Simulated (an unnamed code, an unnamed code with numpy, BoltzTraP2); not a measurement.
# Carriers in KAgBr2 (invented, CuAu-ordered zincblende type), part 3 of 4

Wanted: the gap, valleys, effective masses and constant-relaxation-time transport of KAgBr2 (invented, CuAu-ordered zincblende type).

unnamed code; DFT PBE, scalar-relativistic, plane waves, PAW.

So far, gap on the ground-state mesh (eV): step 2 (a first look on a coarse mesh) 2.45; step 3 (rough relaxation) 2.33; step 4 (relaxing the structure) 2.20; step 5 (tight relaxation) 2.20. The relaxed cell has a = 4.946, c = 6.472 Å (conventional setting).

### Step 8. Locating the extrema

The input, input.yaml:

```yaml
crystal:
  lattice:
    - [4.9458713143, 0.0, 0.0]
    - [0.0, 4.9458713143, 0.0]
    - [0.0, 0.0, 6.4721553408]
  atoms:
    - { symbol: K, position: [0.0, 0.0, 0.0] }
    - { symbol: Ag, position: [0.5, 0.5, 0.5] }
    - { symbol: Br, position: [0.0, 0.5, 0.3096378919] }
    - { symbol: Br, position: [0.5, 0.0, 0.6903621081] }
kpoints:
  mp_grid: { grid: [6, 6, 4] }
hamiltonian:
  xc: pbe
scf:
  occupations: { method: gaussian, width: 0.01 }
  n_extra_bands: 10
output:
  eigenvalues: true
  eigenstates:
    kpoints:
      - [0.152561154, 0.152561154, 0.0]
      - [0.165297435, 0.152561154, 0.0]
      - [0.152561154, 0.165297435, 0.0]
      - [0.152561154, 0.152561154, 0.016666667]
      - [0.161567064, 0.161567064, 0.0]
      - [0.161567064, 0.143555243, 0.0]
      - [0.161567064, 0.152561154, 0.011785113]
      - [0.161567064, 0.152561154, -0.011785113]
      - [0.152561154, 0.161567064, 0.011785113]
      - [0.152561154, 0.161567064, -0.011785113]
      - [0.139824873, 0.152561154, 0.0]
      - [0.152561154, 0.139824873, 0.0]
      - [0.152561154, 0.152561154, -0.016666667]
      - [0.143555243, 0.143555243, 0.0]
      - [0.143555243, 0.161567064, 0.0]
      - [0.143555243, 0.152561154, -0.011785113]
      - [0.143555243, 0.152561154, 0.011785113]
      - [0.152561154, 0.143555243, -0.011785113]
      - [0.152561154, 0.143555243, 0.011785113]
checkpoint:
  read: start.run
  write: ck
  compress: false
  write_wavefunctions: false
  write_every: 100000
```

Run with:

```bash
$ dft run input.yaml --threads 2 --pin off --max-ram 5120MiB --backend cpu --events-out ev --progress --plain --runs-dir out
```

Numbers of over 12 decimals in the logs are rounded to 6 here.

Log:

```text
[...]
Crystal: 4 atoms, lattice volume = 158.320 Å³
Basis set: ecut = 420 eV, 3105 PW (Γ)
Bands: 31, of which v1, the nominal top of the filled ones, is band 21 counted from 1 (20 counted from 0)
Symmetry: 8 space group operations
[...]
k-points: 30 of 144 (time reversal used)
[...]
--- Band table (eV; the first three rows and the last of 30) ---
  k-point 0: bands = [... 17 lower, 0.5812, 1.5603, 1.5603, 1.6010, 3.9471, 6.4549, 7.4080, 8.5232, ... 6 higher]
  k-point 1: bands = [... 17 lower, 0.5743, 1.4819, 1.5716, 1.5716, 4.3565, 6.4235, 7.7003, 8.2847, ... 6 higher]
  k-point 2: bands = [... 17 lower, 0.5669, 1.3832, 1.5828, 1.5828, 4.9037, 6.1179, 8.3174, 8.3507, ... 6 higher]
  k-point 29: bands = [... 17 lower, 0.2661, 0.4953, 1.0075, 1.2200, 7.5009, 7.5009, 7.5482, 7.8218, ... 6 higher]
[key lines of the parts left out:]
SCF converged after 3 iterations
Free energy (F): -14698.722718 eV
Fermi energy:    2.848310 eV
```

It took 2.4 s on 2 threads of AMD EPYC 9R45, shared host; peak memory 0.48 GiB.

### Step 9. Effective masses

Central differences along 13 directions give the curvature at each extremum. Two step lengths are used, which the caption names.

input.yaml, the sections that differ from step 8:

```yaml
output:
  eigenvalues: true
  eigenstates:
    kpoints:
      - [0.0, 0.0, 0.0]
      - [0.006297279, 0.0, 0.0]
      - [0.0, 0.006297279, 0.0]
      - [0.0, 0.0, 0.008240604]
      - [0.004452849, 0.004452849, 0.0]
      - [0.004452849, -0.004452849, 0.0]
      - [0.004452849, 0.0, 0.005826987]
      - [0.004452849, 0.0, -0.005826987]
      [... 98 more points cut here ...]
# crystal, kpoints, hamiltonian, scf, checkpoint: as in step 8
```

Log:

```text
[...]
Crystal: 4 atoms, lattice volume = 158.320 Å³
Basis set: ecut = 420 eV, 3105 PW (Γ)
Bands: 31, of which v1, the nominal top of the filled ones, is band 21 counted from 1 (20 counted from 0)
Symmetry: 8 space group operations
[...]
k-points: 30 of 144 (time reversal used)
[...]
SCF iter   3: F=-14698.722718 eV  HF=-14698.722718 eV  |F-HF|=2.44e-9  |Δ(HF+E_count)|=   4.20e-8  Δρ=6.15e-7  dr2=8.71e-10  ethr=1.39e-11  ⟨swp⟩=1.0  Hψ=2408  notcnv=0
SCF 1 converged in 3 iterations: F = -14698.722718 eV  dr2 = 8.71e-10
[...]
SCF converged after 3 iterations
Free energy (F): -14698.722718 eV
[...]
Internal energy: -14698.722718 eV  (E = F + TS)
E sigma→0 (E₀):  -14698.722718 eV
Fermi energy:    2.848310 eV
[...]
--- Band table (eV; the first three rows and the last of 30) ---
  k-point 0: bands = [... 17 lower, 0.5812, 1.5603, 1.5603, 1.6010, 3.9471, 6.4549, 7.4080, 8.5232, ... 6 higher]
  k-point 1: bands = [... 17 lower, 0.5743, 1.4819, 1.5716, 1.5716, 4.3565, 6.4235, 7.7003, 8.2847, ... 6 higher]
  k-point 2: bands = [... 17 lower, 0.5669, 1.3832, 1.5828, 1.5828, 4.9037, 6.1179, 8.3174, 8.3507, ... 6 higher]
  k-point 29: bands = [... 17 lower, 0.2661, 0.4953, 1.0075, 1.2200, 7.5009, 7.5009, 7.5482, 7.8218, ... 6 higher]
```

Wall time 6.2 s (2 threads); peak memory 0.59 GiB.

Numbers from this step:

| Item | Value |
| --- | --- |
| gap | 2.196 eV |
| least direct gap at the extrema | 2.346 eV |

Principal masses from central differences at 0.008 and 0.03 1/Å; none where several bands meet, where no mass tensor could be fitted or where the gap at the point is too small for a parabola. Band extrema:

| band | point | k1 | k2 | k3 | valleys in the zone | degeneracy | E - E_VBM (eV) | direct gap there (eV) | m1 (m_e) | m2 (m_e) | m3 (m_e) | DOS mass of one valley (m_e) | conductivity mass (m_e) | non-parabolicity (1/eV) |
| --- | --- | --- | --- | --- | --- | --- | --- | --- | --- | --- | --- | --- | --- | --- |
| conduction | Γ | 0 | 0 | 0 | 1 | 1 | 2.196 | 2.346 | 0.341 | 0.341 | 0.473 | 0.38 | 0.376 | - |
| valence | Γ-M 0.30 | 0.1519 | 0.1519 | 0 | 4 | 1 | 0 | 2.895 | 1.64 | 1.69 | 11.4 | 3.16 | 2.33 | - |

Cartesian directions of the cell. Directional masses, by row:

```
      band     point  branch from the edge  offset from the edge (eV)  m along 100 (m_e)  m along 010 (m_e)  m along 001 (m_e)  m along 110 (m_e)  m along 101 (m_e)  m along 011 (m_e)  m along 111 (m_e)
conduction         Γ                     1                          0              0.341              0.341              0.473              0.341              0.396              0.396              0.376
   valence  Γ-M 0.30                     1                          0               1.67               1.67               11.4                1.7                2.9                2.9               2.36
```

Band alignment, in eV, zero at the valence-band maximum:

```csv
,energy (eV)
conduction Γ,2.20
valence Γ-M 0.30,0.00
```

The refined gap is 2.196 eV, within a few meV of the value on the ground-state mesh.

### Step 10. Boltzmann transport at constant relaxation time

Boltzmann transport with one relaxation time: doping only moves the chemical potential, and τ drops out of the Seebeck and Hall coefficients.

This step: DFT PBE, scalar-relativistic, plane waves, PAW (unnamed code with numpy post-processing).

Numbers from this step:

| Item | Value |
| --- | --- |
| hole density-of-states mass at 300 K | 12.4 m_e, all valleys |
| electron density-of-states mass at 300 K | 0.389 m_e, all valleys; rough where light |
| gap used | 2.196 eV |

Rigid bands, constant relaxation time; rows that the mesh does not resolve are left out; y agrees with x. Transport, by row, the first 40 of 48 rows:

```
T (K)  doping (cm^-3, + holes)  mu - E_VBM (eV)  S x (uV/K)  S z (uV/K)  sigma/tau x (1/(Ω m s))  sigma/tau z (1/(Ω m s))  kappa_e/tau x (W/(m K s))  kappa_e/tau z (W/(m K s))  S² sigma/tau x (W/(m K² s))  S² sigma/tau z (W/(m K² s))  R_H, B along z (cm³/C)  Lorenz number (1e-8 V²/K²)  conductivity mass (m_e)  minority/majority carriers  mean S with tau ~ 1/DOS (uV/K)
  300                 -1.00e21            2.945       -14.5       -10.7                  5.32e19                  3.46e19                    3.89e14                    2.49e14                      1.11e10                       3.98e9                -0.00606                        2.43                      0.6                    3.70e-50                            -1.4
  300                 -3.00e20            2.574       -28.2       -27.4                  1.96e19                  1.39e19                    1.41e14                    1.00e14                      1.56e10                      1.05e10                 -0.0207                         2.4                    0.478                    2.10e-43                           -12.7
  300                 -1.00e20            2.386       -55.1       -54.5                  7.27e18                  5.22e18                    5.03e13                    3.61e13                      2.21e10                      1.55e10                 -0.0624                        2.31                    0.428                    8.90e-40                           -32.5
  300                 -3.00e19            2.278        -110      -110.3                  2.31e18                  1.66e18                    1.46e13                    1.05e13                      2.80e10                      2.02e10                  -0.208                        2.11                    0.404                    1.90e-37                           -75.5
  300                 -1.00e19            2.223      -184.2      -184.1                  7.84e17                  5.63e17                    4.61e12                    3.32e12                      2.66e10                      1.91e10                  -0.625                        1.96                    0.397                    4.90e-36                          -141.9
  300                 -3.00e18            2.182      -279.4      -278.9                  2.37e17                  1.70e17                    1.34e12                    9.67e11                      1.85e10                      1.33e10                   -2.09                        1.89                    0.394                    8.00e-35                          -232.8
  300                 -1.00e18            2.151      -371.4      -370.9                  7.91e16                  5.70e16                    4.42e11                    3.19e11                      1.09e10                       7.83e9                   -6.26                        1.86                    0.393                    8.10e-34                          -323.4
  300                 -1.00e17             2.09      -568.6      -568.1                  7.92e15                  5.70e15                    4.40e10                    3.17e10                       2.56e9                       1.84e9                   -62.6                        1.85                    0.393                    8.50e-32                          -519.8
  300                  1.00e17           0.2405       974.3       988.3                  1.10e15                  6.07e13                     3.24e9                     1.97e8                       1.04e9                     59300000                      46                       0.988                     3.75                    8.50e-32                           948.6
  300                  1.00e18           0.1809       775.8       789.9                  1.10e16                  6.07e14                    3.24e10                     1.97e9                       6.60e9                       3.79e8                     4.6                       0.988                     3.75                    8.50e-34                           750.2
  300                  3.00e18           0.1525       681.2       695.2                  3.29e16                  1.82e15                    9.72e10                     5.91e9                      1.53e10                       8.80e8                    1.53                       0.988                     3.75                    9.50e-35                           655.5
  300                  1.00e19           0.1213       577.4       591.6                  1.10e17                  6.06e15                    3.24e11                    1.97e10                      3.65e10                       2.12e9                   0.459                       0.988                     3.75                    8.50e-36                           551.9
  300                  3.00e19           0.0928       482.8       497.2                  3.28e17                  1.82e16                    9.71e11                    5.87e10                      7.65e10                       4.49e9                   0.153                       0.989                     3.76                    9.40e-37                           457.7
  300                  1.00e20           0.0611       379.2       394.3                  1.09e18                  6.01e16                    3.23e12                    1.92e11                      1.56e11                       9.34e9                  0.0454                       0.992                     3.79                    8.30e-38                           355.4
  300                  3.00e20           0.0312       284.8       301.9                  3.19e18                  1.77e17                    9.59e12                    5.46e11                      2.59e11                      1.62e10                  0.0147                           1                     3.86                    8.70e-39                           264.7
  300                  1.00e21          -0.0051       181.4       202.3                  9.94e18                  5.69e17                    3.12e13                    1.53e12                      3.27e11                      2.33e10                 0.00394                        1.04                     4.13                    6.40e-40                           173.4
  600                 -1.00e21            2.939         -29       -20.4                  5.29e19                  3.39e19                    7.65e14                    4.65e14                      4.46e10                      1.41e10                -0.00606                        2.38                    0.605                    5.60e-25                            -3.1
  600                 -3.00e20            2.567       -55.9       -54.1                  1.94e19                  1.37e19                    2.68e14                    1.87e14                      6.06e10                      4.01e10                 -0.0207                         2.3                    0.483                    2.50e-21                           -26.8
  600                 -1.00e20            2.374      -103.5      -102.7                  7.12e18                  5.10e18                    9.08e13                    6.45e13                      7.63e10                      5.38e10                 -0.0625                        2.12                    0.437                    3.10e-19                           -65.9
  600                 -3.00e19            2.252        -182      -181.7                  2.24e18                  1.60e18                    2.62e13                    1.87e13                      7.40e10                      5.30e10                  -0.208                        1.95                    0.418                    1.10e-17                          -136.7
  600                 -1.00e19            2.176        -268      -267.7                  7.56e17                  5.43e17                    8.52e12                    6.09e12                      5.43e10                      3.89e10                  -0.625                        1.88                    0.411                    1.40e-16                            -219
  600                 -3.00e18            2.107      -368.5      -368.2                  2.28e17                  1.64e17                    2.53e12                    1.81e12                      3.10e10                      2.22e10                   -2.09                        1.85                    0.409                    1.80e-15                            -318
  600                 -1.00e18            2.048      -462.2      -461.9                  7.61e16                  5.47e16                    8.40e11                    6.01e11                      1.63e10                      1.17e10                   -6.26                        1.84                    0.409                    1.70e-14                          -411.2
  600                 -1.00e17            1.929      -660.2      -659.9                  7.62e15                  5.47e15                    8.39e10                    6.00e10                       3.32e9                       2.38e9                   -62.6                        1.83                    0.408                    1.70e-12                            -609
  600                  1.00e17           0.5285        1022        1012                  7.60e14                  4.36e13                     4.69e9                     1.42e8                       7.95e8                     44600000                    21.5                        1.01                      5.4                    1.70e-12                            1052
  600                  1.00e18           0.4094       824.1         814                  7.60e15                  4.36e14                    4.69e10                     1.42e9                       5.16e9                       2.89e8                    2.14                        1.01                      5.4                    1.70e-14                           853.6
  600                  3.00e18           0.3526       729.4       719.3                  2.28e16                  1.31e15                    1.41e11                     4.25e9                      1.21e10                       6.76e8                   0.714                        1.01                      5.4                    1.90e-15                           758.9
  600                  1.00e19           0.2903       625.7       615.5                  7.60e16                  4.35e15                    4.69e11                    1.42e10                      2.98e10                       1.65e9                   0.214                        1.02                     5.41                    1.70e-16                           655.2
  600                  3.00e19           0.2334         531       520.7                  2.28e17                  1.30e16                    1.41e12                    4.25e10                      6.42e10                       3.54e9                  0.0707                        1.02                     5.41                    1.90e-17                           560.7
  600                  1.00e20           0.1706       427.2       416.6                  7.56e17                  4.33e16                    4.71e12                    1.42e11                      1.38e11                       7.52e9                  0.0207                        1.02                     5.44                    1.70e-18                           457.5
  600                  3.00e20           0.1123       332.3         321                  2.24e18                  1.28e17                    1.42e13                    4.24e11                      2.47e11                      1.32e10                 0.00634                        1.04                     5.51                    1.90e-19                           364.2
  600                  1.00e21           0.0446         228       213.3                  7.13e18                  4.11e17                    4.86e13                    1.42e12                      3.71e11                      1.87e10                 0.00129                        1.12                     5.76                    1.50e-20                           265.2
  900                 -1.00e21             2.93       -43.7       -28.4                  5.24e19                  3.29e19                    1.11e15                    6.20e14                      9.99e10                      2.65e10                -0.00606                         2.3                    0.615                    1.60e-16                            -5.8
  900                 -3.00e20            2.555       -82.3       -78.7                  1.90e19                  1.34e19                    3.78e14                    2.55e14                      1.29e11                      8.28e10                 -0.0208                        2.18                    0.493                    6.90e-14                           -42.2
  900                 -1.00e20            2.352      -143.1      -141.3                  6.92e18                  4.94e18                    1.26e14                    8.75e13                      1.42e11                      9.86e10                 -0.0626                        2.01                     0.45                    2.80e-12                           -96.7
  900                 -3.00e19             2.21      -231.1      -229.8                  2.16e18                  1.54e18                    3.69e13                    2.58e13                      1.15e11                      8.15e10                  -0.209                        1.89                    0.433                    5.90e-11                            -180
  900                 -1.00e19             2.11      -320.7      -319.5                  7.28e17                  5.21e17                    1.21e13                    8.52e12                      7.48e10                      5.32e10                  -0.626                        1.84                    0.428                    6.40e-10                          -267.8
  900                 -3.00e18            2.011      -422.6      -421.5                  2.19e17                  1.57e17                    3.63e12                    2.54e12                      3.91e10                      2.79e10                   -2.09                        1.83                    0.426                     7.60e-9                          -368.9
  900                 -1.00e18            1.924      -516.7      -515.6                  7.32e16                  5.24e16                    1.21e12                    8.47e11                      1.95e10                      1.39e10                   -6.27                        1.82                    0.425                     7.00e-8                          -462.8
  900                 -1.00e17            1.745      -714.9      -713.8                  7.32e15                  5.24e15                    1.21e11                    8.46e10                       3.74e9                       2.67e9                   -62.7                        1.82                    0.425                     7.10e-6                          -660.9
```

[end of part 3 of 4]

[Launcher and loader lines and one remark on files are left out of these logs.]

[Logs are printed without paths, hosts, clocks, repeated set-up lines and the standing remarks that a program may print on its own settings, such as how far it seeks lower states.]

[Hosts, paths, dates, database ids (printed as entryN), source tags and the programs' standing remarks are cut or masked in the printed files.]
